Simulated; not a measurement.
**Ir(110) / 2 × (2 Au(110), 2 Ir(110)) / Ir(110): do interface resistances add?**

Aim: resistance against the number of bilayers, first Ir(110) / 2 × (2 Au(110), 2 Ir(110)) / Ir(110).

Program: an electronic-structure code. Level of theory: plane-wave DFT, PBE, PAW files; ballistic transport by layer matching (Landauer), zero bias; PAW set soft_1. Results are calculated unless marked as measured.

This is a report of a sequence of runs, with most program output left out.

### Step 1. The structure

The cell holds 18 atoms: 14 Ir and 4 Au. Cell: a = 2.715 Å, b = 3.839 Å, c = 25.511 Å, α = 90.0°, β = 90.0°, γ = 90.0°. It derives from Ir and Au. Regions: lead, 12 atoms (12 Ir); films, 6 atoms (4 Au and 2 Ir). The structure is stacked along c, and the current runs across the ab planes.

### Step 2. With 2 films

The film is laid into the lead at the lead's in-plane lattice, and the cell closes on the lead's own image. The mesh across the current, 26×20, is finer than the density's, because channels open and close sharply across the zone. Energies from -1 to 1 eV in steps of 0.036 eV cover the slope of the Fermi function at 300 K, so the program can form a conductance.

input.yaml

```yaml
crystal:
  lattice:
    - [2.7148657757, 0.0, 0.0]
    - [0.0, 3.8394, 0.0]
    - [0.0, 0.0, 25.5114950175]
  atoms:
    - { symbol: Ir, position: [0.0, 0.0, 0.0266043383] }
    - { symbol: Ir, position: [0.5, 0.5, 0.0798130149] }
    - { symbol: Ir, position: [0.0, 0.0, 0.1330216915] }
    - { symbol: Ir, position: [0.5, 0.5, 0.1862303681] }
    - { symbol: Ir, position: [0.0, 0.0, 0.2394390447] }
    - { symbol: Ir, position: [0.5, 0.5, 0.2926477213] }
    - { symbol: Au, position: [0.0, 0.0, 0.3511368755] }
    - { symbol: Au, position: [0.5, 0.5, 0.4149065074] }
    - { symbol: Ir, position: [0.0, 0.0, 0.4733956617] }
    - { symbol: Ir, position: [0.5, 0.5, 0.5266043383] }
    - { symbol: Au, position: [0.0, 0.0, 0.5850934926] }
    - { symbol: Au, position: [0.5, 0.5, 0.6488631245] }
    - { symbol: Ir, position: [0.0, 0.0, 0.7073522787] }
    - { symbol: Ir, position: [0.5, 0.5, 0.7605609553] }
    - { symbol: Ir, position: [0.0, 0.0, 0.8137696319] }
    - { symbol: Ir, position: [0.5, 0.5, 0.8669783085] }
    - { symbol: Ir, position: [0.0, 0.0, 0.9201869851] }
    - { symbol: Ir, position: [0.5, 0.5, 0.9733956617] }
kpoints:
  mp_grid: { grid: [14, 10, 1] }
hamiltonian:
  xc: pbe
  pseudopotentials: { kind: paw, paw: { folder: soft_1 } }
scf:
  occupations: { method: fermi_dirac, width: 0.1 }
output:
  transmission: { leads: [[0, 1]], kmesh: [26, 20], e_range: [-1.0, 1.0], de: 0.036 }
  write_potential: true
  write_density: true
  volumetric_format: npy
  elf: true
```

Launch:

```bash
> dft run input.yaml --threads 4 --pin off --max-ram 8192MiB --backend cpu --events-out ev --progress --plain --runs-dir out
```

Wall time 11 min (4 threads of Arm Neoverse V1, shared host); peak memory 2.2 GiB; 42 min of CPU time.

This step gave:

| Property | Result |
| --- | --- |
| free energy | -219717.8228 eV |
| energy at zero smearing | -219717.5342 eV |
| Fermi energy | 24.45 eV |
| cell area | 10.42 Å² |
| step of the lead's potential | 39.5 meV |
| ballistic conductance of the lead | 2.05e15 S/m² |
| estimated errors of the lead's conductance | 0, 4.4, 0.1 % (band edges, k-mesh, distance from neutral) |
| lead conductance per cell | 2.754 G₀ |
| conductance of the junction | 6.19e14 S/m² |
| junction conductance per cell | 0.8331 G₀ |
| estimated errors of the junction's conductance | 1.3, 0.1, 6.2, 7252, 0.1 % (energy step, band edges, k-mesh, leads' steps, distance from neutral) |
| area resistance that the stack adds (contact term taken off, spin by spin) | 1.126 fΩ m² |

Per spin. Table of transmission, zone mean by energy, zero at the Fermi level:

| energy (eV) | transmission, zone mean |
| --- | --- |
| -1.000 | 0.801 |
| -0.892 | 0.804 |
| -0.820 | 0.811 |
| -0.712 | 0.862 |
| -0.640 | 0.919 |
| -0.532 | 0.920 |
| -0.496 | 0.937 |
| -0.424 | 0.903 |
| -0.352 | 0.863 |
| -0.244 | 0.815 |
| -0.136 | 0.815 |
| -0.064 | 0.821 |
| -0.028 | 0.846 |
| 0.008 | 0.845 |
| 0.044 | 0.821 |
| 0.116 | 0.769 |
| 0.224 | 0.770 |
| 0.332 | 0.749 |
| 0.404 | 0.747 |
| 0.512 | 0.737 |
| 0.620 | 0.719 |
| 0.692 | 0.727 |
| 0.800 | 0.741 |
| 0.872 | 0.725 |
| 0.980 | 0.785 |

Per spin. The open channels, zone mean, lead by energy, zero at the Fermi level:

energy (eV), open channels, zone mean, lead and a bar from the least value:
```
   -1.000       2.53 ##
   -0.892       2.54 ##
   -0.820       2.51 #
   -0.712       2.48 
   -0.640       2.49 
   -0.532       2.57 ###
   -0.424       2.56 ###
   -0.352       2.62 #####
   -0.244       2.61 #####
   -0.136       2.64 ######
   -0.064       2.70 ########
    0.008       2.77 ##########
    0.044       2.80 ###########
    0.116       2.77 ##########
    0.224       2.88 ###############
    0.332       3.04 ####################
    0.404       3.10 ######################
    0.512       3.11 #######################
    0.620       3.29 #############################
    0.692       3.32 ##############################
    0.800       3.22 ###########################
    0.872       2.91 ################
    0.980       2.51 #
```

Transmission over k1 and k2. At 0.0080 eV from the Fermi level.

Ten even steps from '_' (0.00) to '@' (2.35):
```
________--==--==++==------::------==++==--==--______
________==..++++****----**++**----****++++..==______
________==----====**%%==------==%%**====----==______
____....++::------==****==--==****==------::++....__
____....__::------====**------**====------::__....__
____..--::======--======++==++======--======::--..__
__..----==::..--====####++**++####====--..::==----..
__::----====::======##++##@@##++##======::====----::
..====::----==++++==++##******##++==++++==----::====
____==..==::--++**====++++++++++====**++--::==..==__
..====::----==++++==++##******##++==++++==----::====
__::----====::======##++##@@##++##======::====----::
__..----==::..--====####++**++####====--..::==----..
____..--::======--======++==++======--======::--..__
____....__::------====**------**====------::__....__
____....++::------==****==--==****==------::++....__
________==----====**%%==------==%%**====----==______
________==..++++****----**++**----****++++..==______
________--==--==++==------::------==++==--==--______
________::##%%______++::______::++______%%##::______
```
Columns: k1 (b1) from -0.5 to 0.462; rows upwards: k2 (b2) from -0.5 to 0.45.

Open channels over k1 and k2. At 0.0080 eV from the Fermi level.

Ten even steps from '0' (0.00) to '9' (6.00):
```
00066655555566655555566600
00036566665555555666656300
00006666666555556666666000
00113666666665666666663110
01111333333655563333331111
66511333333555553333331156
66651333336556556333331566
96661333335566655333331666
99966333335566655333336699
99966633355566655533366699
99966333335566655333336699
96661333335566655333331666
66651333336556556333331566
66511333333555553333331156
01111333333655563333331111
00113666666665666666663110
00006666666555556666666000
00036566665555555666656300
00066655555566655555566600
00066663333666663333666600
```
Columns: k1 (b1) from -0.5 to 0.462; rows upwards: k2 (b2) from -0.5 to 0.45.

Valence density in the ca plane at fractional y = 0.000, with atoms of Ir and Au within 0.2 Å of it. It is the smooth field of the valence electrons, not physical close to the nuclei.

Ten even steps from '0' (0 e/Å³) to '9' (14 e/Å³), each cell a mean:
```
46520002553000146410002685100003553000047730
23200001231000023200000232000001221000013310
00000000000000000000000000000000000000000000
00000000000000000000000000000000000000000000
00000000000000000000000000000000000000000000
11100000110000011100000121000000110000012100
35410002442000135310001464100002442000035520
56520003664000156520002796200003664100159840
```
Columns run along c (16.0 Å, from fractional 0.01 to 0.64 of the cell), rows up along a (2.7 Å). Atoms in or near the plane, at fractional coordinates: Ir at (0.03, 0.00), Ir at (0.13, 0.00), Ir at (0.24, 0.00), Au at (0.35, 0.00), Ir at (0.47, 0.00), Au at (0.59, 0.00).

ELF in the ca plane at fractional y = 0.000, with atoms of Ir and Au within 0.2 Å of it. It is the smooth field of the valence electrons, not physical close to the nuclei.

Values, 5 rows by 16 columns, each cell a mean:
```
0.57 0.40 0.43 0.56 0.32 0.51 0.52 0.25 0.54 0.47 0.23 0.52 0.52 0.25 0.55 0.47
0.38 0.26 0.28 0.38 0.22 0.33 0.34 0.19 0.33 0.30 0.17 0.35 0.33 0.19 0.33 0.29
0.32 0.21 0.23 0.31 0.18 0.28 0.29 0.16 0.23 0.22 0.15 0.31 0.27 0.16 0.23 0.22
0.48 0.31 0.34 0.47 0.26 0.40 0.42 0.21 0.41 0.36 0.19 0.42 0.41 0.21 0.41 0.36
0.53 0.42 0.44 0.53 0.35 0.51 0.52 0.26 0.60 0.51 0.24 0.52 0.53 0.27 0.61 0.51
```
Columns run along c (16.0 Å, from fractional 0.01 to 0.64 of the cell), rows up along a (2.7 Å). Atoms in or near the plane, at fractional coordinates: Ir at (0.03, 0.00), Ir at (0.13, 0.00), Ir at (0.24, 0.00), Au at (0.35, 0.00), Ir at (0.47, 0.00), Au at (0.59, 0.00).

Electrostatic potential energy in the ca plane at fractional y = 0.000, with atoms of Ir and Au within 0.2 Å of it. With pseudopotentials it is smooth inside the atoms' cores, unlike the true potential.

Values in eV, 5 rows by 16 columns, each cell a mean:
```
-41   3  -4 -39  16 -22 -26  21 -16  -7  24 -22 -24  21 -16  -6
  4  21  19   5  24  12  10  26  11  15  27  12  11  26  10  16
 20  25  24  20  26  22  22  27  22  23  27  22  22  27  22  23
-14  15  11 -12  22   0  -2  24   0   7  26   0  -2  24  -1   7
-48  -2  -9 -45  13 -29 -32  20 -19 -11  24 -29 -31  20 -20 -10
```
Columns run along c (16.0 Å, from fractional 0.01 to 0.64 of the cell; values clipped at the 3rd and 97th percentile), rows up along a (2.7 Å). Atoms in or near the plane, at fractional coordinates: Ir at (0.03, 0.00), Ir at (0.13, 0.00), Ir at (0.24, 0.00), Au at (0.35, 0.00), Ir at (0.47, 0.00), Au at (0.59, 0.00).

The lead's potential steps by 40 meV from period to period, which the log calls too much for a lead. The program estimates the junction's conductance to 6.2 % from the k-mesh, 0.1 % from the leads' distance from neutral and 7252 % from their steps; more lead layers would test the latter.

By hand: 1/G − 1/G_lead = 1/0.6192 − 1/2.047 = 1.13 fΩ m² with G in 10¹⁵ S/m².

### Step 3. With 3 films, bilayers 3

The stack now holds 3 films; the k-mesh follows the cell, and the energies span -0.27 to 0.27 eV.

System of this step: Ir(110) / 3 × (2 Au(110), 2 Ir(110)) / Ir(110). The cell holds 22 atoms: 16 Ir and 6 Au. Its edges and angles: a = 2.715 Å, b = 3.839 Å, c = 31.480 Å, α = 90.0°, β = 90.0°, γ = 90.0°. It derives from Ir and Au. Regions: lead, 12 atoms (12 Ir); films, 10 atoms (6 Au and 4 Ir). The structure is stacked along c, and the current runs across the ab planes.

input.yaml

```yaml
crystal:
  lattice:
    - [2.7148657757, 0.0, 0.0]
    - [0.0, 3.8394, 0.0]
    - [0.0, 0.0, 31.480078087]
  atoms:
    - { symbol: Ir, position: [0.0, 0.0, 0.0215601893] }
    - { symbol: Ir, position: [0.5, 0.5, 0.064680568] }
    - { symbol: Ir, position: [0.0, 0.0, 0.1078009467] }
    - { symbol: Ir, position: [0.5, 0.5, 0.1509213254] }
    - { symbol: Ir, position: [0.0, 0.0, 0.194041704] }
    - { symbol: Ir, position: [0.5, 0.5, 0.2371620827] }
    - { symbol: Au, position: [0.0, 0.0, 0.2845617672] }
    - { symbol: Au, position: [0.5, 0.5, 0.3362407574] }
    - { symbol: Ir, position: [0.0, 0.0, 0.3836404418] }
    - { symbol: Ir, position: [0.5, 0.5, 0.4267608205] }
    - { symbol: Au, position: [0.0, 0.0, 0.4741605049] }
    - { symbol: Au, position: [0.5, 0.5, 0.5258394951] }
    - { symbol: Ir, position: [0.0, 0.0, 0.5732391795] }
    - { symbol: Ir, position: [0.5, 0.5, 0.6163595582] }
    - { symbol: Au, position: [0.0, 0.0, 0.6637592426] }
    - { symbol: Au, position: [0.5, 0.5, 0.7154382328] }
    - { symbol: Ir, position: [0.0, 0.0, 0.7628379173] }
    - { symbol: Ir, position: [0.5, 0.5, 0.805958296] }
    - { symbol: Ir, position: [0.0, 0.0, 0.8490786746] }
    - { symbol: Ir, position: [0.5, 0.5, 0.8921990533] }
    - { symbol: Ir, position: [0.0, 0.0, 0.935319432] }
    - { symbol: Ir, position: [0.5, 0.5, 0.9784398107] }
kpoints:
  mp_grid: { grid: [14, 10, 1] }
hamiltonian:
  xc: pbe
  pseudopotentials: { kind: paw, paw: { folder: soft_1 } }
scf:
  occupations: { method: fermi_dirac, width: 0.1 }
output:
  transmission:
    leads: [[0, 1]]
    kmesh: [26, 20]
    e_range: [-0.27, 0.27]
    de: 0.036
  write_potential: true
  write_density: true
  volumetric_format: npy
```

Wall time 7.4 min (4 threads); peak memory 3.2 GiB.

Numbers from this step:

```
free energy                                                                : -269892.5006 eV
energy at zero smearing                                                    : -269892.1462 eV
Fermi energy                                                               : 24.15 eV
step of the lead's potential                                               : 39.6 meV
ballistic conductance of the lead                                          : 2.04e15 S/m²
estimated errors of the lead's conductance                                 : 0, 4.4, 0 % (band edges, k-mesh, distance from neutral)
lead conductance per cell                                                  : 2.750 G₀
conductance of the junction                                                : 5.40e14 S/m²
junction conductance per cell                                              : 0.7266 G₀
estimated errors of the junction's conductance                             : 0.6, 0.1, 7.2, 108.4, 0.1 % (energy step, band edges, k-mesh, leads' steps, distance from neutral)
area resistance that the stack adds (contact term taken off, spin by spin) : 1.362 fΩ m²
```

Per spin. The transmission, zone mean by energy, zero at the Fermi level:

| energy (eV) | transmission, zone mean |
| --- | --- |
| -0.270 | 0.714 |
| -0.234 | 0.712 |
| -0.198 | 0.723 |
| -0.162 | 0.713 |
| -0.126 | 0.706 |
| -0.090 | 0.715 |
| -0.054 | 0.741 |
| -0.018 | 0.744 |
| 0.018 | 0.726 |
| 0.054 | 0.680 |
| 0.090 | 0.670 |
| 0.126 | 0.669 |
| 0.162 | 0.671 |
| 0.198 | 0.682 |
| 0.234 | 0.689 |
| 0.270 | 0.664 |

The conductance of the junction is 5.4e14 S/m², 13 % under the 6.2e14 S/m² of the last finished run, no more than the error estimates, leads' steps apart, of 6.2 and 7.2 % together. The estimate from the leads' steps, 108 %, is larger still.

### Step 4. With 4 films, bilayers 4

The stack now holds 4 films; the k-mesh follows the cell, and the energies span -0.27 to 0.27 eV.

System of this step: Ir(110) / 4 × (2 Au(110), 2 Ir(110)) / Ir(110). The cell holds 26 atoms: 18 Ir and 8 Au. Cell: a = 2.715 Å, b = 3.839 Å, c = 37.449 Å, α = 90.0°, β = 90.0°, γ = 90.0°. It derives from Ir and Au. Regions: lead, 12 atoms (12 Ir); films, 14 atoms (8 Au and 6 Ir). The structure is stacked along c, and the current runs across the ab planes.

input.yaml

```yaml
crystal:
  lattice:
    - [2.7148657757, 0.0, 0.0]
    - [0.0, 3.8394, 0.0]
    - [0.0, 0.0, 37.4486611565]
  atoms:
    - { symbol: Ir, position: [0.0, 0.0, 0.0181239175] }
    - { symbol: Ir, position: [0.5, 0.5, 0.0543717524] }
    - { symbol: Ir, position: [0.0, 0.0, 0.0906195873] }
    - { symbol: Ir, position: [0.5, 0.5, 0.1268674222] }
    - { symbol: Ir, position: [0.0, 0.0, 0.1631152572] }
    - { symbol: Ir, position: [0.5, 0.5, 0.1993630921] }
    - { symbol: Au, position: [0.0, 0.0, 0.2392081953] }
    - { symbol: Au, position: [0.5, 0.5, 0.2826505667] }
[... 14 atom lines left out ...]
    - { symbol: Ir, position: [0.0, 0.0, 0.8731325778] }
    - { symbol: Ir, position: [0.5, 0.5, 0.9093804127] }
    - { symbol: Ir, position: [0.0, 0.0, 0.9456282476] }
    - { symbol: Ir, position: [0.5, 0.5, 0.9818760825] }
kpoints:
  mp_grid: { grid: [14, 10, 1] }
hamiltonian:
  xc: pbe
  pseudopotentials: { kind: paw, paw: { folder: soft_1 } }
scf:
  occupations: { method: fermi_dirac, width: 0.1 }
output:
  transmission:
    leads: [[0, 1]]
    kmesh: [26, 20]
    e_range: [-0.27, 0.27]
    de: 0.036
  write_potential: true
  write_density: true
  volumetric_format: npy
```

Run time: 9.5 min. Hardware: 4 threads; peak memory 4.3 GiB.

Numbers from this step:

| Item | Value |
| --- | --- |
| free energy | -320067.1752 eV |
| energy at zero smearing | -320066.7493 eV |
| Fermi energy | 23.95 eV |
| step of the lead's potential | 38.9 meV |
| estimated errors of the lead's conductance | 0, 4.4, 0.1 % (band edges, k-mesh, distance from neutral) |
| lead conductance per cell | 2.749 G₀ |
| conductance of the junction | 5.15e14 S/m² |
| junction conductance per cell | 0.6934 G₀ |
| estimated errors of the junction's conductance | 0.2, 0.7, 7.3, 1080, 0.1 % (energy step, band edges, k-mesh, leads' steps, distance from neutral) |
| area resistance that the stack adds (contact term taken off, spin by spin) | 1.451 fΩ m² |

Per spin. Table of transmission, zone mean by energy, zero at the Fermi level:

| energy (eV) | transmission, zone mean |
| --- | --- |
| -0.270 | 0.657 |
| -0.234 | 0.648 |
| -0.198 | 0.673 |
| -0.162 | 0.671 |
| -0.126 | 0.650 |
| -0.090 | 0.661 |
| -0.054 | 0.692 |
| -0.018 | 0.701 |
| 0.018 | 0.702 |
| 0.054 | 0.669 |
| 0.090 | 0.652 |
| 0.126 | 0.644 |
| 0.162 | 0.631 |
| 0.198 | 0.636 |
| 0.234 | 0.612 |
| 0.270 | 0.605 |

The conductance of the junction is 5.2e14 S/m², 4.6 % under the 5.4e14 S/m² of the last finished run, within the error estimates, leads' steps apart, of 7.2 and 7.3 %. The estimate from the leads' steps, 1080 %, is larger still.

(Part 1 of 2 ends here.)

[Logs are printed without paths, hosts, clocks, repeated set-up lines and the standing remarks that a program may print on its own settings, such as how far it seeks lower states.]

[Hosts, paths, dates, database ids (printed as entryN), source tags and the programs' standing remarks are cut or masked in the printed files.]
